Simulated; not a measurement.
# Ba8Si5Sn3 (Sn on 38 % of the Si sites, one arrangement): unfolded bands, part 3 of 3

Wanted: the spectral function A(k,E) of Ba8Si5Sn3 (Sn on 38 % of the Si sites, one arrangement) along the parent's path. Spin–orbit coupling is left out of the bands unless a step names it.

DFT, PBE, plane-wave PAW, default files, scalar-relativistic.

So far: Set-up; Relaxing the atoms; Unfolding onto the small cell.

The structure was built from a prototype and need not be the compound's stable phase.

**3. Unfolding onto the small cell (continued)**

The intensity has structure finer than the step of the table below, so its rows give means over 2 eV, whole bins alone (the curve runs from -30.0 to 1.43 eV). Peaks (eV: height): Si K-beta -2.1: 99.9; Si K-beta, E along x -0.9: 159; Si K-beta, E along y -1.2: 114; Si K-beta, E along z -2.3: 94.2; Si L2,3 -8.5: 99.9, -5.2: 92.9.

Shapes are the site's partial DOS without matrix elements, which overweights lines from ligand s bands. The intensity by emission energy less the core level's binding energy, zero at the Fermi level; means over each step; values in % of the unpolarised maximum:

| emission energy less the core level's binding energy (eV) | Si K-beta | Si K-beta, E along x | Si K-beta, E along y | Si K-beta, E along z | Si L2,3 |
| --- | --- | --- | --- | --- | --- |
| -28 | 0.889 | 1.18 | 0.798 | 0.685 | 0.164 |
| -26 | 0.408 | 0.523 | 0.372 | 0.330 | 0.142 |
| -24 | 0.219 | 0.253 | 0.207 | 0.197 | 0.166 |
| -22 | 0.237 | 0.230 | 0.231 | 0.249 | 0.268 |
| -20 | 0.274 | 0.263 | 0.267 | 0.291 | 0.351 |
| -18 | 0.336 | 0.358 | 0.323 | 0.327 | 0.447 |
| -16 | 0.736 | 0.852 | 0.685 | 0.671 | 0.927 |
| -14 | 3.21 | 3.96 | 2.89 | 2.79 | 4.33 |
| -12 | 1.84 | 1.92 | 1.76 | 1.85 | 3.13 |
| -10 | 1.91 | 0.854 | 2.34 | 2.54 | 16.8 |
| -8 | 6.47 | 1.12 | 5.28 | 13.0 | 77.7 |
| -6 | 9.43 | 2.30 | 9.17 | 16.8 | 63.2 |
| -4 | 17.0 | 11.4 | 22.1 | 17.6 | 25.1 |
| -2 | 89.4 | 109 | 93.6 | 65.9 | 13.9 |
| 0 | 38.3 | 73.7 | 32.6 | 8.51 | 4.19 |

Shapes are the site's partial DOS without matrix elements, which overweights lines from ligand s bands. Emission peaks, by row:

```csv
line,energy (eV),height (%)
Si K-beta,-5.1,11.56
Si K-beta,-2.1,100
Si K-beta,-1.2,99.37
"Si K-beta, E along x",-0.9,159
"Si K-beta, E along y",-8.5,6.796
"Si K-beta, E along y",-5,19.27
"Si K-beta, E along y",-2.25,99.38
"Si K-beta, E along y",-1.2,114.2
"Si K-beta, E along z",-6.35,18.97
"Si K-beta, E along z",-2.3,94.31
"Si L2,3",-13.65,6.23
"Si L2,3",-8.5,100
"Si L2,3",-6.35,54.49
"Si L2,3",-5.15,93.26
"Si L2,3",-2.3,16.69
"Si L2,3",-1.25,15.72
```

The broadened DOS, unweighted empty DOS by E, zero at the Fermi level; read off at these points:

E (eV), broadened DOS, unweighted empty DOS (states/eV/cell) and a bar:
```
    -0.93        0.0 
    -0.82        0.0 
    -0.72        0.0 
    -0.53        0.1 
    -0.42        0.4 #
    -0.33        0.8 #
    -0.23        1.6 ###
    -0.12        2.8 #####
    -0.03        4.4 #######
     0.17        8.4 ##############
     0.28       10.3 #################
     0.38       11.8 ####################
     0.47       12.8 #####################
     0.57       13.2 ######################
     0.68       13.2 ######################
     0.88       12.4 #####################
     0.97       11.9 ####################
     1.07       11.5 ###################
     1.18       11.2 ###################
     1.27       11.1 ###################
     1.38       11.1 ##################
     1.57       11.0 ##################
     1.68       11.0 ##################
     1.77       11.2 ###################
     1.88       11.5 ###################
     1.98       12.0 ####################
     2.08       12.9 ######################
     2.27       15.4 ##########################
     2.38       16.8 ############################
     2.48       17.9 ##############################
```

The spectra weight each projected shell by its atomic cross section (Dirac–Hartree–Slater) and angular factor, for linear light with the analyser at 0° from the polarisation. Broadening, on top of any smearing of the DOS itself: a Gaussian of 0.6 eV and a Lorentzian of 0.05 eV plus 0.08 times the binding energy (full widths), Fermi edge at 20 K. Curves are cut 10 eV under the photon energy, above any shell that the free atom's threshold puts out of reach, or at the lower edge of the window: 11.2 eV at 21.2 eV, 30 eV at 40.8 eV, 30 eV at 60 eV, 30 eV at 1486.7 eV and 30 eV at 9251.7 eV. A star in tables and legends marks shells that hold the states left over by the projection (2.5 % of the filled ones), a stand-in for orbitals that the files don't project on. Dipole terms alone, which is rough above 3 keV; no background, satellites or final-state effects.

How the area divides among the shells (%):

```
 shell  21.2 eV  40.8 eV  60 eV  1486.7 eV  9251.7 eV
 Ba 5s      0.0      0.9    1.2       10.5       30.2
 Ba 5p      0.0     49.3    4.7       33.4       49.8
 Si 3s      6.8      4.2    1.7        2.4        2.0
 Si 3p     10.5      4.1    2.7        0.6        0.1
 Sn 5s      0.0      0.6    0.4        1.7        4.7
 Sn 5p     43.9      1.7    0.2        2.1        2.5
 Sn 4d      0.0     36.0   88.6       48.2        9.4
Ba 5d*     37.6      2.9    0.4        0.8        0.2
```

Cross sections used, in Mb an electron:

```csv
shell,21.2 eV,40.8 eV,60 eV,1486.7 eV,9251.7 eV
Ba 5s,-,0.039,0.072,0.0014,4.4e-5
Ba 5p,-,0.44,0.13,0.0014,2.4e-5
Si 3s,0.13,0.19,0.15,5.3e-4,4.8e-6
Si 3p,0.15,0.14,0.13,8.8e-5,1.4e-7
Sn 5s,0.0091,0.048,0.050,6.1e-4,1.8e-5
Sn 5p,0.64,0.081,0.028,3.7e-4,5.4e-6
Sn 4d,-,1.2,4.0,0.0037,1.0e-5
Ba 5d*,2.4,0.35,0.075,4.6e-4,1.8e-6
```

The largest force component on a free atom is 0.035 eV/Å, a little over the usual target of 0.03 eV/Å. At the Fermi level the DOS is 4.99 states/eV a cell.

**4. Outcome**

```yaml
least_gap_of_the_main_run_on_its_meshes_and_path: under 0.05 eV or none
weight_of_the_stored_levels_near_the_edges_6_ev_each_way_at_most_held_by_levels_of_under_half_a_state: 24 %, in 23.9 levels a point
strongest_listed_peak_within_13_ev_of_the_zero_at_1486p7_ev: 1.1 eV binding, led by Sn 5p
strongest_listed_peak_within_13_ev_of_the_zero_at_21p2_ev: 1.0 eV binding, led by Sn 5p
```

In Ba8Si5Sn3 (Sn on 38 % of the Si sites, one arrangement), 56 % of the unfolded weight of the stored levels near the edges (6 eV each way at most) lies in levels of weight 0.8 or more, which follow one band of the small cell, and 24 % in levels under 0.5 (counting the strongest levels, 40 or so a point); close or degenerate levels can share a band's weight without a visible splitting, and the cell has no clear gap on its mesh. At 21.2 eV the valence spectrum has its highest listed peak within 10.8 eV at 1.0 eV (mixed, Sn 5p leading). The shell named is the one with most of the intensity, cross sections included, not always the one with most states there. In the main run, from 1486.7 eV towards hard X-rays the Ba 5s share grows by 20 points, as its cross section falls more slowly with photon energy than those of the shells it gains on. Semilocal functionals put filled localised shells such as Sn 4d too near the top of the filled states. Spin–orbit coupling is left out, which matters for the heavy atoms here. Point labels of the unfolded spectra are those of the small cell's ideal zone; band tables of other cells use their own zones, and a strained cell shifts the points a little. In an ordered cell, fractional weights come from the new period, which folds the small cell's bands onto each other and mixes them.

Wall times of the underlying runs (PBE, Ba8Si5Sn3, 16 atoms, k-mesh 4×4×4, cutoff 420 eV), all on 4 threads of Arm Neoverse V2, shared host:

| run | wall time |
| --- | --- |
| relaxation of atoms | 2.2 min |
| SCF, states at listed k-points, fields at the nuclei and DOS | 3 min |

[Logs are printed without paths, hosts, clocks, repeated set-up lines and the standing remarks that a program may print on its own settings, such as how far it seeks lower states.]

[Hosts, paths, dates, database ids (printed as entryN), source tags and the programs' standing remarks are cut or masked in the printed files.]

[Maps of the electrostatic potential energy from the program leave out the sawtooth potential of an applied field or a dipole correction, so their vacuum need not be flat; work functions include it.]
